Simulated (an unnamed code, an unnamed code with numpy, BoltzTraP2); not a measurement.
# Strain and the band edges of TlAgF2 (invented, alpha-NaFeO2 type), part 2 of 2

What does a small strain do to the gap and valleys of TlAgF2 (invented, alpha-NaFeO2 type)? The cell was relaxed beforehand at this level; its volume lies 17.4 % under that of the starting entry.

unnamed code; DFT LDA, scalar-relativistic, plane waves, PAW.

So far. Step 5 (Strained cell: uniform, -0.5 %): The pressure is 1.24 GPa.

**9. Strained cell: along z, -0.5 %**

The same strain reversed: the difference of the two runs gives the linear term.

The cell differs from the one that the last finished run ended in (a 5.260 → 5.217 Å, b 5.260 → 5.217 Å, c 5.260 → 5.217 Å, α 43.3 → 43.7°, β 43.3 → 43.7°, γ 43.3 → 43.7°).

Contents of input.yaml:

```yaml
crystal:
  lattice:
    - [1.9422069662, 1.1213337148, 4.7107880599]
    - [-1.9422069662, 1.1213337148, 4.7107880599]
    - [0.0, -2.2426674296, 4.7107880599]
  atoms:
    - { symbol: Ag, position: [1.0, 0.0, 0.0] }
    - { symbol: Tl, position: [0.5, 0.5, 0.5] }
    - { symbol: F, position: [0.2700866875, 0.2700866875, 0.2700866875] }
    - { symbol: F, position: [0.7299133125, 0.7299133125, 0.7299133125] }
kpoints:
  mp_grid: { grid: [6, 6, 6] }
hamiltonian:
  xc: lda
scf:
  occupations: { method: gaussian, width: 0.01 }
  n_extra_bands: 7
output:
  forces: true
  stress: true
  eigenvalues: true
  eigenstates:
    kpoints:
      - [0.5, 0.5, 0.5]
      - [-0.346946072, -0.346946072, 0.429728584]
      - [-0.346946072, 0.429728584, -0.346946072]
      - [0.429728584, -0.346946072, -0.346946072]
  write_potential: true
  volumetric_format: npy
relax:
  adjacent_minimum: "off"
  f_tol: 0.002
  max_steps: 30
```

Run with:

```
dft run input.yaml --threads 2 --pin off --max-ram 5120MiB --backend cpu --events-out ev --progress --plain --runs-dir out
```

Numbers of over 12 decimals in the logs are rounded to 6 here.

What it wrote:

```text
[...]
Crystal: 4 atoms, lattice volume = 61.557 Å³
Basis set: ecut = 420 eV, 1221 PW (Γ)
Bands: 30, of which v1, the nominal top of the filled ones, is band 23 counted from 1 (22 counted from 0)
Symmetry: 12 space group operations
[...]
k-points: 32 of 216
[...]
--- Relaxed structure (2 steps of the walk, 2 accepted, 0 SCFs on fresh bases) ---
  F+E_penalty+E_count = -20191.52219331 eV   max|allowed force component| = 2.100e-4 eV/Å
  atoms:
    - { symbol: Ag, position: [1.0, 5.551115123125783e-17, 0.0] }
    - { symbol: Tl, position: [0.500000, 0.500000, 0.5] }
    - { symbol: F, position: [0.270192, 0.270192, 0.270192] }
    - { symbol: F, position: [0.729808, 0.729808, 0.729808] }
[key lines of the parts left out:]
SCF converged after 6 iterations
Free energy (F): -20191.522193 eV
Fermi energy:    9.539380 eV
P = ⅓ Tr σ = 0.3119 GPa (3.119 kbar)
```

Run time: 4.2 s. Hardware: 2 threads of AMD EPYC 7R43, shared host; peak memory 0.43 GiB.

From the run's Fermi level; bands 1 to 23 are filled. Levels at the listed points:

| k1 | k2 | k3 | band 21 (eV) | band 22 (eV) | band 23 (eV) | band 24 (eV) | band 25 (eV) | band 26 (eV) |
| --- | --- | --- | --- | --- | --- | --- | --- | --- |
| 0.5 | 0.5 | 0.5 | -1.534 | -0.6675 | -0.6675 | 0.5279 | 8.244 | 8.244 |
| -0.3469 | -0.3469 | 0.4297 | -2.095 | -0.7451 | -0.4722 | 1.832 | 4.745 | 7.569 |
| -0.3469 | 0.4297 | -0.3469 | -2.095 | -0.7451 | -0.4722 | 1.832 | 4.745 | 7.569 |
| 0.4297 | -0.3469 | -0.3469 | -2.095 | -0.7451 | -0.4722 | 1.832 | 4.745 | 7.569 |

**10. Deformation potentials**

Levels of different cells share no zero. Differences between bands need none; single edges are taken against the potential at the nuclei and a deep semicore band.

This step: DFT LDA, scalar-relativistic, plane waves, PAW (unnamed code with numpy post-processing).

Numbers from this step:

* modulus for uniform scaling (Voigt): 78.8 GPa
* conduction volume potential: -1.76 eV, from the deepest semicore band
* valence volume potential: -2.604 eV, from the deepest semicore band
* longitudinal constants: 101, 101, 51.8 GPa, along x, y and z of the run's Cartesian frame, ions relaxed
* effective acoustic potentials: 3.08, 3.18 eV, electrons and holes, as the scattering model takes them: the volume part, with a shear part where a uniaxial potential or b and d were obtained; below cubic symmetry the r.m.s. over the strain directions that were run, each counted once
* bulk modulus: 44.4 GPa
* volume deformation potential of the gap: 0.844 eV, dE_gap/dlnV
* pressure coefficient of the gap: 67 meV/GPa

Central differences at +-0.005; hydro per unit volume strain; mean over a degenerate set; potential at the nuclei: smooth potential under a Gaussian of 0.2 Å, mean over atoms; neither reference gives absolute potentials. Deformation, by row:

| strain | band | point | kx (Å⁻¹) | ky (Å⁻¹) | kz (Å⁻¹) | dE/d(strain), from the electrostatic potential at the nuclei (eV) | the same from the deepest semicore band (eV) | lowest branch less the mean (eV) | highest branch less the mean (eV) |
| --- | --- | --- | --- | --- | --- | --- | --- | --- | --- |
| hydro | conduction | T | 0 | 0 | -0.664 | -2.638 | -1.76 | - | - |
| hydro | valence | (0.35,0.35,0.57) | 0 | 0.417 | -0.559 | -3.482 | -2.604 | - | - |
| xx | conduction | T | 0 | 0 | -0.664 | -2.566 | -0.524 | - | - |
| xx | valence | (0.35,0.35,0.57) | 0 | 0.417 | -0.559 | -1.168 | 0.874 | - | - |
| xx | valence | (0.35,0.35,0.57) | 0.361 | -0.209 | -0.559 | -5.974 | -3.932 | - | - |
| zz | conduction | T | 0 | 0 | -0.664 | -3.007 | -4.328 | - | - |
| zz | valence | (0.35,0.35,0.57) | 0 | 0.417 | -0.559 | -1.788 | -3.11 | - | - |

One per cent more volume, by uniform scaling, moves the gap of 0.99 eV by +8 meV.

**11. Results**

* modulus for uniform scaling (Voigt): 78.8 GPa
* conduction volume potential: -1.76 eV, from the deepest semicore band
* valence volume potential: -2.604 eV, from the deepest semicore band
* longitudinal constants: 101, 101, 51.8 GPa, along x, y and z of the run's Cartesian frame, ions relaxed
* effective acoustic potentials: 3.08, 3.18 eV, electrons and holes, as the scattering model takes them: the volume part, with a shear part where a uniaxial potential or b and d were obtained; below cubic symmetry the r.m.s. over the strain directions that were run, each counted once
* bulk modulus: 44.4 GPa
* volume deformation potential of the gap: 0.844 eV, dE_gap/dlnV
* pressure coefficient of the gap: 67 meV/GPa

What this shows: The gap changes by 0.84 eV per unit of uniform volume strain, and by 67 meV per GPa of hydrostatic pressure. Uniform shrinking of the cell narrows the gap. Pressure strains the axes unevenly, the soft one most, so the pressure coefficient follows from the strain along each axis and is not the volume potential over the bulk modulus. Differences between bands need no reference. Shifts of a single edge depend on the reference, and neither one used here is absolute. Spin–orbit coupling is left out, which can shift and split bands of the heavier elements. The structure was built on a prototype and is not known to exist; its stability against other structures was not tested. Heavy hole masses rest on level differences of a few meV, which the changing plane-wave count disturbs at this cutoff; they can be off by a quarter. Below cubic symmetry pressure strains the axes unequally, so the pressure coefficient is built from the potentials along the axes and differs from −a/B.

[Launcher and loader lines and one remark on files are left out of these logs.]

[Logs are printed without paths, hosts, clocks, repeated set-up lines and the standing remarks that a program may print on its own settings, such as how far it seeks lower states.]

[Hosts, paths, dates, database ids (printed as entryN), source tags and the programs' standing remarks are cut or masked in the printed files.]
